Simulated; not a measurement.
# Minibands of MoSe2/WSe2 superlattices, part 3 of 6

Aim: gap, minibands and decay constants of MoSe2/WSe2 superlattices of several periods. The crystals are MoSe2 3R layers and WSe2 3R layers, on a common net of side 3.3 Å (+0.0 % and +0.0 % against typed lattice constants near PBE's). Layer spacings come from each crystal relaxed along the normal on that net, and the joins take the mean spacing. The stacks are then relaxed. The first steps treat the bulk crystals alone.

PBE+D3(BJ) DFT, plane waves, PAW files (the session's first sound run).

So far, gap on path (eV): step 3 (band edges, crystal MoSe2 3R layers) 0.727; step 5 (the bulk crystal and its band edges, crystal WSe2 3R layers) 0.895.

The structure was built from a prototype and need not be the compound's stable phase.

## Step 7: Band edges of the superlattice, atomic layers of each crystal 3×3

This step: PBE DFT, plane waves, PAW files.

The band edges of this cell are searched, off the mesh as well. The next step's energy window follows from its gap.

Input file input.yaml:

```yaml
crystal:
  lattice:
    - [3.3, 0.0, 0.0]
    - [-1.65, 2.8578838325, 0.0]
    - [1.65, -0.9526279442, 12.6723386542]
  atoms:
    - { symbol: Se, position: [0.3333333333, 0.6666666667, 0.0] }
    - { symbol: Mo, position: [-0.0437572565, 0.0437572565, 0.1312717695] }
    - { symbol: Se, position: [0.2457594494, 0.7542405506, 0.2627216519] }
    - { symbol: Se, position: [-0.1663835409, 0.1663835409, 0.4991506227] }
    - { symbol: W, position: [0.4562386764, 0.5437613236, 0.6312839707] }
    - { symbol: Se, position: [-0.2545236764, 0.2545236764, 0.7635710292] }
kpoints:
  mp_grid: { grid: [8, 8, 2] }
  band_path: { path: [VBM, CBM], npoints: 24 }
scf:
  occupations: { method: fixed }
  max_iter: 120
hamiltonian:
  xc: pbe
output:
  eigenvalues: true
  write_potential: true
  write_density: true
  volumetric_format: npy
  elf: true
```

Launch:

```
> dft run input.yaml --threads 8 --pin off --max-ram 20480MiB --backend cpu --events-out ev --progress --plain --runs-dir out
```

Numbers of over 12 decimals in the logs are rounded to 6 here.

Output:

```text
[...]
Crystal: 6 atoms, lattice volume = 119.513 Å³
Basis set: ecut = 420 eV, 2359 PW (Γ)
Bands: 56, of which v1, the nominal top of the filled ones, is band 46 counted from 1 (45 counted from 0)
Symmetry: 2 space group operations
k-points: 42 of 128 (time reversal used)
[...]
SCF iter   1: F=—  HF=-37220.724876 eV  |F-HF|=—  |Δ(HF+E_count)|=         —  Δρ=4.82e-3  dr2=3.46e-2  ethr=1.77e-3  ⟨swp⟩=4.9  Hψ=7388  notcnv=0  defer=297
[...]
SCF iter   8: F=-37220.733264 eV  HF=-37220.733264 eV  |F-HF|=1.72e-8  |Δ(HF+E_count)|=   8.84e-8  Δρ=6.05e-6  dr2=7.48e-8  ethr=1.09e-10  ⟨swp⟩=7.8  Hψ=9301  notcnv=0
SCF 1 converged in 8 iterations: F = -37220.733264 eV  dr2 = 7.48e-8
[...]
SCF converged after 8 iterations
Free energy (F): -37220.733264 eV
[...]
Internal energy: -37220.733264 eV  (E = F + TS)
E sigma→0 (E₀):  -37220.733264 eV
Fermi energy:    13.080160 eV
[...]
--- Band table (eV; the first three rows and the last of 42) ---
  k-point 0: bands = [... 42 lower, 11.4866, 11.8674, 12.2875, 13.0802, 15.3587, 15.3587, 15.5612, 15.5612, ... 6 higher]
  k-point 1: bands = [... 42 lower, 11.4811, 11.4811, 12.8364, 12.9543, 15.3666, 15.3666, 15.5371, 15.5371, ... 6 higher]
  k-point 2: bands = [... 42 lower, 11.3403, 11.8774, 12.3436, 12.6632, 14.8938, 15.0234, 15.2742, 15.3688, ... 6 higher]
  k-point 41: bands = [... 42 lower, 11.7080, 11.7559, 11.8097, 11.8431, 14.4524, 14.8770, 15.1280, 15.4910, ... 6 higher]
```

Elapsed: 20 s, on 8 threads of Arm Neoverse V2, shared host; peak memory 0.84 GiB; 2.6 min of CPU time.

Numbers from this step:

| Quantity | Value |
| --- | --- |
| free energy | -37220.7333 eV |
| gap on the k-mesh | 0.8950 eV |
| gap on path | 0.7925 eV, by band count; negative where bands overlap |
| edge places on path | 0, 0.7140 1/A along the path |

The electronic bands at the labelled points (eV, zero at the Fermi level (highest filled level under fixed occupations); v1 is the highest filled band, c1 the lowest empty one):

```
  point     v4     v3     v2     v1    c1    c2    c3    c4
    VBM  -1.59  -1.21  -0.79   0.00  2.28  2.28  2.48  2.48
halfway  -1.67  -1.20  -0.80  -0.66  1.49  1.76  1.96  2.20
    CBM  -1.87  -1.60  -1.25  -1.11  0.79  1.51  1.83  1.90
```

Valence density in the ca plane at fractional y = 0.044, with atoms of Mo within 0.2 Å of it. It is the smooth field of the valence electrons, not physical close to the nuclei.

Values in units of 1e0 e/Å³, 5 rows by 16 columns, each cell a mean:
```
0.3 2.9 5.2 0.9 0.1 0.1 0.2 3.4 4.2 0.4 0.3 0.5 0.6 0.1 0.0 0.1
0.3 0.6 1.1 0.4 0.3 0.1 0.2 2.7 4.1 0.5 0.3 1.0 2.0 0.4 0.1 0.2
0.4 0.3 0.2 0.5 0.7 0.2 0.1 0.3 0.5 0.3 0.2 0.5 0.9 0.3 0.1 0.2
0.3 0.6 0.7 0.5 0.6 0.3 0.1 0.1 0.2 0.2 0.2 0.2 0.2 0.1 0.0 0.1
0.3 3.0 4.4 0.7 0.2 0.1 0.1 0.4 0.4 0.2 0.2 0.2 0.1 0.0 0.0 0.1
```
Columns run along c (12.8 Å), rows up along a (3.3 Å). Atoms in or near the plane, at fractional coordinates: Mo at (0.13, 0.96).

ELF in the ca plane at fractional y = 0.044, with atoms of Mo within 0.2 Å of it. It is the smooth field of the valence electrons, not physical close to the nuclei.

Ten even steps from '0' (0.01) to '9' (0.87), each cell a mean:
```
224765852210016998787533467765300001
432588732210017996477522578888610023
653245335653105997577522588889830245
765322357877412798887532578889830257
776433468888720367776433578889820256
664322468889840012333344446677510135
442233257888730011111233222232100013
223677435776411355543233211000000001
224866743432103888876444333321000001
```
Columns run along c (12.8 Å), rows up along a (3.3 Å). Atoms in or near the plane, at fractional coordinates: Mo at (0.13, 0.96).

Electrostatic potential energy in the ca plane at fractional y = 0.044, with atoms of Mo within 0.2 Å of it. With pseudopotentials it is smooth inside the atoms' cores, unlike the true potential.

Values in eV, 5 rows by 16 columns, each cell a mean:
```
 12 -25 -38  -3  15  17  13  -3  -4   9  13   7   4  14  17  16
 11   4  -8   8  12  16  14  -3  -4   8  11  -2  -6   9  16  13
  9  13  13   8  -1  12  16  10   6  13  13   6  -3  11  16  12
 12   3   1   8   1  12  17  16  15  14  14  15  14  16  17  15
 11 -26 -35   2  13  16  15   7   8  13  14  15  15  17  17  16
```
Columns run along c (12.8 Å; values clipped at the 3rd and 97th percentile), rows up along a (3.3 Å). Atoms in or near the plane, at fractional coordinates: Mo at (0.13, 0.96).

The searched edges give 0.793 eV, under the 0.895 eV of the mesh, which misses an edge.

## Step 8: Minibands and complex bands along the stacking, atomic layers of each crystal 3×3, gap between the searched band edges 0.792513 eV

This step: PBE DFT, plane waves, PAW files; complex bands by layer matching along the plane's normal.

The whole cell is now the period, so open channels are minibands and Im kz is the decay through the stack.

Edit input.yaml of step 7 so:

```diff
@@ -14,3 +14,2 @@
   mp_grid: { grid: [8, 8, 2] }
-  band_path: { path: [VBM, CBM], npoints: 24 }
 scf:
@@ -22,5 +21,6 @@
   eigenvalues: true
-  write_potential: true
-  write_density: true
-  volumetric_format: npy
-  elf: true
+  transmission:
+    leads: [[0, 0]]
+    kpoints: [[0.0, 0.0], [0.1875, -0.375]]
+    e_range: [-1.5, 2.29]
+    de: 0.05
```

Output:

```text
[...]
Crystal: 6 atoms, lattice volume = 119.513 Å³
Basis set: ecut = 420 eV, 2359 PW (Γ)
Bands: 56, of which v1, the nominal top of the filled ones, is band 46 counted from 1 (45 counted from 0)
Symmetry: 2 space group operations
k-points: 42 of 128 (time reversal used)
[...]
SCF iter   1: F=—  HF=-37220.724876 eV  |F-HF|=—  |Δ(HF+E_count)|=         —  Δρ=4.82e-3  dr2=3.46e-2  ethr=1.77e-3  ⟨swp⟩=4.9  Hψ=7388  notcnv=0  defer=297
[...]
SCF iter   8: F=-37220.733264 eV  HF=-37220.733264 eV  |F-HF|=1.72e-8  |Δ(HF+E_count)|=   8.84e-8  Δρ=6.05e-6  dr2=7.48e-8  ethr=1.09e-10  ⟨swp⟩=7.8  Hψ=9301  notcnv=0
SCF 1 converged in 8 iterations: F = -37220.733264 eV  dr2 = 7.48e-8
[...]
transmission: 20 of 40 steps passed
transmission: 40 of 40 steps passed
SCF converged after 8 iterations
Free energy (F): -37220.733264 eV
[...]
Internal energy: -37220.733264 eV  (E = F + TS)
E sigma→0 (E₀):  -37220.733264 eV
Fermi energy:    13.080160 eV
[...]
--- Band table (eV; the first three rows and the last of 42) ---
  k-point 0: bands = [... 42 lower, 11.4866, 11.8674, 12.2875, 13.0802, 15.3587, 15.3587, 15.5612, 15.5612, ... 6 higher]
  k-point 1: bands = [... 42 lower, 11.4811, 11.4811, 12.8364, 12.9543, 15.3666, 15.3666, 15.5371, 15.5371, ... 6 higher]
  k-point 2: bands = [... 42 lower, 11.3403, 11.8774, 12.3436, 12.6632, 14.8938, 15.0234, 15.2742, 15.3688, ... 6 higher]
  k-point 41: bands = [... 42 lower, 11.7080, 11.7559, 11.8097, 11.8431, 14.4524, 14.8770, 15.1280, 15.4910, ... 6 higher]
--- Transmission ---
  basis      : 85 plane waves across, 20 finite elements along
  points     : 2, as listed
  energies   : 76 from -1.500000 to 2.250000 eV about the Fermi level, 0.050000 eV apart; the leads are filled to 0.447498 eV, and channels, transmission and decay are at 0.450000 eV
  crystal 0  : Se4Mo1W1, at the sites [0, 0], period 12.6723 Å: whole cells are its period
    offset         : up to 0.0000 Å between an atom of the period and one for which it stands
    channels       : 0.000000e0 a spin
    conductance    : none, the energies end too early or step too widely for 300 K: set another output.transmission.e_range or a lower de, or, where they end at an eighth of basis.ecutwfc, a higher one
    slowest decay  : 0.1816 /Å at (0.1875, -0.3750)
```

Elapsed: 4.9 s, on 8 threads; peak memory 0.66 GiB; 34 s of CPU time.

Numbers from this step:

```yaml
decay_constant_at_the_filling_level_zone_centre: 0.5113 Å⁻¹
decay_constant_at_the_filling_level_slowest_listed_point: 0.1816 Å⁻¹
```

Lower lead, k parallel (0, 0); values up to 1.422 1/Å, a degenerate pair printed once or twice; energies at which all values exceed this have no row. Im kz of the slowest decaying states against energy, zero at the highest filled level on the SCF mesh:

```
energy (eV)  decay 1 (Å⁻¹)  decay 2 (Å⁻¹)  decay 3 (Å⁻¹)  decay 4 (Å⁻¹)
      -1.50          0.388          0.388          0.978           1.08
      -1.35          0.505          0.968           1.06              -
      -1.20         0.0140          0.568          0.958           1.04
      -1.05         0.0411          0.610          0.610          0.947
      -0.90         0.0385          0.639          0.937          0.986
      -0.75          0.661          0.926          0.959              -
      -0.60          0.677          0.915          0.929              -
      -0.45          0.688          0.896          0.903              -
      -0.30          0.695          0.860          0.891              -
      -0.15         0.0312          0.700          0.817          0.878
       0.00         7.0e-4          0.702          0.764          0.864
       0.15          0.273          0.691          0.703          0.849
       0.30          0.511          0.701          0.834           1.37
       0.45          0.511          0.549          0.697          0.817
       0.60          0.509          0.578          0.692          0.799
       0.75          0.553          0.685          0.780           1.33
       0.90          0.561          0.676          0.759           1.32
       1.05          0.528          0.605          0.666          0.735
       1.20          0.468          0.655          0.673          0.709
       1.35          0.442          0.643          0.678          0.705
       1.50          0.424          0.636          0.726           1.26
       1.65          0.411          0.607          0.741           1.25
       1.80          0.400          0.573          0.751           1.23
       1.95          0.391          0.530          0.759           1.22
       2.10          0.383          0.444          0.444          0.499
       2.25          0.239          0.239          0.375          0.470
```

Lower lead, k parallel (0.1875, -0.375); values up to 1.422 1/Å, a degenerate pair printed once or twice; energies at which all values exceed this have no row. The Im kz of the slowest decaying states by energy, zero at the highest filled level on the SCF mesh:

```
energy (eV)  decay 1 (Å⁻¹)  decay 2 (Å⁻¹)  decay 3 (Å⁻¹)  decay 4 (Å⁻¹)
     -1.400          0.172          0.364          0.924           1.10
     -1.200          0.145          0.235          0.344           1.04
     -1.000          0.196          0.320          0.383           1.05
     -0.800          0.236          0.390          0.403           1.05
     -0.600          0.249          0.424           1.05              -
     -0.400          0.252          0.435          0.452           1.05
     -0.200          0.249          0.444          0.474           1.04
      0.000          0.239          0.452          0.492           1.04
      0.200          0.221          0.459          0.509           1.03
      0.400          0.191          0.466          0.529           1.03
      0.600          0.143          0.475          0.556           1.03
      0.800          0.490          0.618          0.989           1.11
      1.000          0.527          0.634          0.882           1.00
      1.200         0.0269          0.489          0.712          0.809
      1.400          0.365          0.477          0.890           1.37
      1.600          0.131          0.189          0.395          0.890
      1.800          0.297          0.298          0.881              -
      2.000          0.141          0.328          0.869              -
      2.200          0.163          0.163          0.349          0.855
```

At the listed wavevectors the last open channel is at -0.05 eV and the next at +0.80 eV on the grid. At +0.45 eV, the grid energy nearest the filling level (the middle of the gap on the SCF mesh), the slowest state at the listed wavevectors decays with κ = 0.182 Å⁻¹, its amplitude falling by e over 5.5 Å.

## Step 9: Relaxation, stack MoSe2 6 / WSe2 6, atomic layers of each crystal 6×6

This step: PBE+D3(BJ) DFT, plane waves, PAW files.

System of this step: MoSe2 (6) / WSe2 (6). The cell holds 12 atoms: 8 Se, 2 Mo and 2 W. Cell: a = 3.300 Å, b = 3.300 Å, c = 25.416 Å, α = 86.3°, β = 93.7°, γ = 120.0°. Regions: 0: MoSe2, 6 atoms (4 Se and 2 Mo); 1: WSe2, 6 atoms (4 Se and 2 W). The structure's axis is c.

The stack is relaxed at a fixed cell, since the spacings at the joins were only estimated. The total length stays as laid.

Input file input.yaml:

```yaml
crystal:
  lattice:
    - [3.3, 0.0, 0.0]
    - [-1.65, 2.8578838325, 0.0]
    - [-1.65, 0.9526279442, 25.3446773083]
  atoms:
    - { symbol: Se, position: [0.3333333333, 0.6666666667, 0.0] }
    - { symbol: Mo, position: [0.0218786282, -0.0218786282, 0.0656358847] }
    - { symbol: Se, position: [0.3771202753, 0.6228797247, 0.1313608259] }
    - { symbol: Se, position: [0.0829859431, -0.0829859431, 0.2489578292] }
    - { symbol: Mo, position: [0.771531238, 0.228468762, 0.3145937139] }
    - { symbol: Se, position: [0.126772885, -0.126772885, 0.3803186551] }
    - { symbol: Se, position: [0.8328443802, 0.1671556198, 0.4985331405] }
    - { symbol: W, position: [0.5215332715, 0.4784667285, 0.5645998145] }
    - { symbol: Se, position: [0.8769144479, 0.1230855521, 0.6307433437] }
    - { symbol: Se, position: [0.5831917704, 0.4168082296, 0.7495753113] }
    - { symbol: W, position: [0.2718806618, -0.2718806618, 0.8156419853] }
    - { symbol: Se, position: [0.6272618382, 0.3727381618, 0.8817855146] }
kpoints:
  mp_grid: { grid: [8, 8, 2] }
scf:
  occupations: { method: fixed }
  max_iter: 120
hamiltonian:
  xc: pbe
  dispersion: d3bj
output:
  eigenvalues: false
  forces: true
relax:
  f_tol: 0.02
  max_steps: 40
```

Output:

```text
[...]
Crystal: 12 atoms, lattice volume = 239.026 Å³
Basis set: ecut = 420 eV, 4735 PW (Γ), exchange–correlation on 48×48×360 points (8 copies of the dense FFT grid, shifted against one another)
Bands: 111, of which v1, the nominal top of the filled ones, is band 92 counted from 1 (91 counted from 0)
Symmetry: 2 space group operations
k-points: 42 of 128 (time reversal used)
[...]
SCF iter   1: F=—  HF=-74447.142120 eV  |F-HF|=—  |Δ(HF+E_count)|=         —  Δρ=4.76e-3  dr2=6.33e-2  ethr=1.77e-3  ⟨swp⟩=4.8  Hψ=13594  notcnv=0  defer=643
[...]
SCF iter   7: F=-74447.160606 eV  HF=-74447.160606 eV  |F-HF|=1.60e-7  |Δ(HF+E_count)|=   2.02e-6  Δρ=1.68e-5  dr2=9.22e-7  ethr=5.43e-9  ⟨swp⟩=4.0  Hψ=15773  notcnv=0
SCF 1 converged in 7 iterations: F = -74447.160606 eV  dr2 = 9.22e-7
[...]
relax step   1: F+E_penalty+E_count = -74447.16060596 eV  Δ(F+E_penalty+E_count) = +0.000e0 eV  max|allowed force component| = 4.392e-3 eV/Å  Δτ_max = 0.0000 Å  (7 SCF iters, dr2 threshold 1.00e-5 eV, accepted)
[...]
SCF iter   4: F=-74447.160606 eV  HF=-74447.160606 eV  |F-HF|=5.41e-9  |Δ(HF+E_count)|=   1.09e-7  Δρ=1.16e-6  dr2=8.49e-9  ethr=5.43e-11  ⟨swp⟩=4.0  Hψ=14851  notcnv=0
SCF 2 converged in 4 iterations: F = -74447.160606 eV  dr2 = 8.49e-9
relax step   2: F+E_penalty+E_count = -74447.16060641 eV  Δ(F+E_penalty+E_count) = -4.561e-7 eV  max|allowed force component| = 4.294e-3 eV/Å  Δτ_max = 0.0000 Å  (4 SCF iters, accepted)
SCF converged after 4 iterations
Free energy (F): -74447.160606 eV
[...]
Internal energy: -74447.160606 eV  (E = F + TS)
E sigma→0 (E₀):  -74447.160606 eV
Fermi energy:    13.084766 eV
[...]
--- Forces (eV/Å), atoms counted from 1 ---
  atom   1  Se    -0.00000122     0.00000071     0.00242697
  atom   2  Mo     0.00000052    -0.00000030    -0.00403130
  atom   3  Se     0.00000067    -0.00000039     0.00038086
  atom   4  Se    -0.00000117     0.00000067     0.00051111
  atom   5  Mo     0.00000051    -0.00000030     0.00097717
  atom   6  Se     0.00000070    -0.00000040    -0.00422442
  atom   7  Se    -0.00000106     0.00000061    -0.00179962
  atom   8  W      0.00000038    -0.00000022     0.00315740
  atom   9  Se     0.00000074    -0.00000043     0.00099133
  atom  10  Se    -0.00000111     0.00000064    -0.00106552
  atom  11  W      0.00000034    -0.00000019    -0.00162712
  atom  12  Se     0.00000072    -0.00000042     0.00429310
  max |Σ_I F_I| component: 1.01e-5 eV/Å
--- Relaxed structure (2 steps of the walk, 2 accepted, 0 SCFs on fresh bases) ---
  F+E_penalty+E_count = -74447.16060641 eV   max|allowed force component| = 4.294e-3 eV/Å
  atoms:
    - { symbol: Se, position: [0.333333, 0.666667, 0] }
    - { symbol: Mo, position: [0.021879, -0.021879, 0.0656358847] }
    - { symbol: Se, position: [0.377120, 0.6228797247, 0.1313608259] }
    - { symbol: Se, position: [0.082986, -0.082986, 0.248958] }
    - { symbol: Mo, position: [0.771531, 0.228469, 0.3145937139] }
    - { symbol: Se, position: [0.126773, -0.126773, 0.3803186551] }
    - { symbol: Se, position: [0.832844, 0.167156, 0.498533] }
    - { symbol: W, position: [0.521533, 0.4784667285, 0.5645998145] }
    - { symbol: Se, position: [0.8769144479, 0.1230855521, 0.630743] }
    - { symbol: Se, position: [0.583192, 0.416808, 0.7495753113] }
    - { symbol: W, position: [0.271881, -0.271881, 0.815642] }
    - { symbol: Se, position: [0.6272618382, 0.372738, 0.8817855146] }
[...]
```

Run time: 15 s. Hardware: 8 threads; peak memory 1.8 GiB; 2 min of CPU time.

Hardly anything moved in the relaxation; the energy changed by under 0.2 meV an atom.

Numbers from this step:

```yaml
free_energy: -74447.1606 eV
```

The largest force component on a free atom ends at 0.0043 eV/Å.

(Continued in part 4 of 6.)

[Logs are printed without paths, hosts, clocks, repeated set-up lines and the standing remarks that a program may print on its own settings, such as how far it seeks lower states.]

[Hosts, paths, dates, database ids (printed as entryN), source tags and the programs' standing remarks are cut or masked in the printed files.]
